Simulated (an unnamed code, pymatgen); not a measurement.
# MgV₂: calculated diffraction lines

Space group Immm (no. 71), a = 2.4255 Å, b = 4.3898 Å, c = 8.3123 Å.

| site | atom | x | y | z |
| --- | --- | --- | --- | --- |
| 4i | V | 1/2 | 1/2 | 0.1722 |
| 2a | Mg | 0 | 0 | 0 |

A made-up structure: cell and coordinates come from a PBEsol relaxation of a made-up starting structure.

Predict the lines for Mo Kα (mean) X-rays, λ = 0.71073 Å, 0° to 30° (all lines), with isotropic B of 1.55 Å² (V) and 1.54 Å² (Mg).

```csv
2θ (°),d (Å),I,hkl
9.810,4.1561,14.8,002
10.505,3.8817,12.4,011
17.447,2.3431,100.0,013
17.558,2.3284,2.8,101
18.635,2.1949,40.9,020
19.272,2.1230,73.3,110
19.693,2.0781,0.3,004
21.100,1.9409,3.0,022
21.668,1.8906,5.4,112
22.457,1.8250,43.1,103
25.712,1.5971,1.4,121
26.426,1.5547,2.1,015
27.241,1.5090,0.2,024
27.690,1.4850,0.3,114
28.552,1.4411,0.4,031
29.338,1.4033,30.8,123
29.726,1.3854,7.1,006
```

The strongest lines are 013 at 17.45°, 110 at 19.27° and 103 at 22.46°. Calculated with pymatgen: kinematic powder X-ray diffraction, neutral independent atoms without anomalous dispersion, Lorentz-polarisation factor of an unpolarised beam without monochromator.

Intensity goes as |F|² × multiplicity × Lorentz-polarisation factor, with F = Σ f exp(−B s²) × Σ exp 2πi(hx + ky + lz) over the elements, s = sin θ/λ (f in electrons):

| hkl | s (Å⁻¹) | V: f·T × phase sum | Mg: f·T × phase sum | abs F | m | LP | I |
| --- | --- | --- | --- | --- | --- | --- | --- |
| 013 | 0.213 | 15.44 × (3.98) | 7.97 × (2.00) | 77.4 | 4 | 84.0 | 100.0 |
| 024 | 0.331 | 11.13 × (-1.50) | 5.96 × (2.00) | 4.8 | 4 | 33.2 | 0.2 |
| 103 | 0.274 | 13.10 × (3.98) | 6.90 × (2.00) | 65.9 | 4 | 49.9 | 43.1 |

For 013, |F| is 100 % of what all atoms in phase would give; for 024 it is 8 %.

Give the powder pattern for neutrons of λ = 1.622 Å, 2θ from 5° to 75° (lines of intensity 1 or more; isotropic B of 0.49 Å² (V) and 0.8 Å² (Mg)).

| 2θ (°) | d (Å) | I | hkl |
| --- | --- | --- | --- |
| 22.505 | 4.1561 | 58.7 | 002 |
| 24.119 | 3.8817 | 100.0 | 011 |
| 40.501 | 2.3431 | 23.4 | 013 |
| 40.769 | 2.3284 | 35.8 | 101 |
| 43.369 | 2.1949 | 10.2 | 020 |
| 44.917 | 2.1230 | 19.1 | 110 |
| 45.942 | 2.0781 | 13.9 | 004 |
| 49.398 | 1.9409 | 25.5 | 022 |
| 50.804 | 1.8906 | 48.4 | 112 |
| 52.768 | 1.8250 | 14.1 | 103 |
| 61.033 | 1.5971 | 33.9 | 121 |
| 62.885 | 1.5547 | 16.8 | 015 |
| 65.018 | 1.5090 | 14.8 | 024 |
| 66.202 | 1.4850 | 28.6 | 114 |
| 68.494 | 1.4411 | 13.9 | 031 |
| 70.610 | 1.4033 | 16.8 | 123 |
| 71.663 | 1.3854 | 4.1 | 006 |
| 72.517 | 1.3713 | 13.2 | 105 |

The strongest lines are 011 at 24.12°, 002 at 22.50° and 112 at 50.80°. Calculated with pymatgen: kinematic powder neutron diffraction, constant wavelength, bound coherent scattering lengths of natural elements, Lorentz factor 1/(sin² θ cos θ), nuclear scattering alone.

Scattering powers: V Z = 23, b = -0.3824 fm and Mg Z = 12, b = 5.375 fm. V scatters neutrons with a negative length.

Measured cost of the runs behind these results (MgV2), all on 4 threads of AMD EPYC 7B13 (Zen 3), shared host:

| program | run | level | atoms | k-mesh | cutoff | wall time |
| --- | --- | --- | --- | --- | --- | --- |
| pymatgen | X-ray powder pattern | – | – | – | – | 1.7 s |
| pymatgen | neutron powder pattern | – | – | – | – | 1.4 s |
| unnamed code | cell relaxation | PBEsol, spin-polarised | 6 | 5×5×8 | 420 eV | 1.9 min |

[Logs are printed without paths, hosts, clocks, repeated set-up lines and the standing remarks that a program may print on its own settings, such as how far it seeks lower states.]

[A formula made up here can match a known compound.]
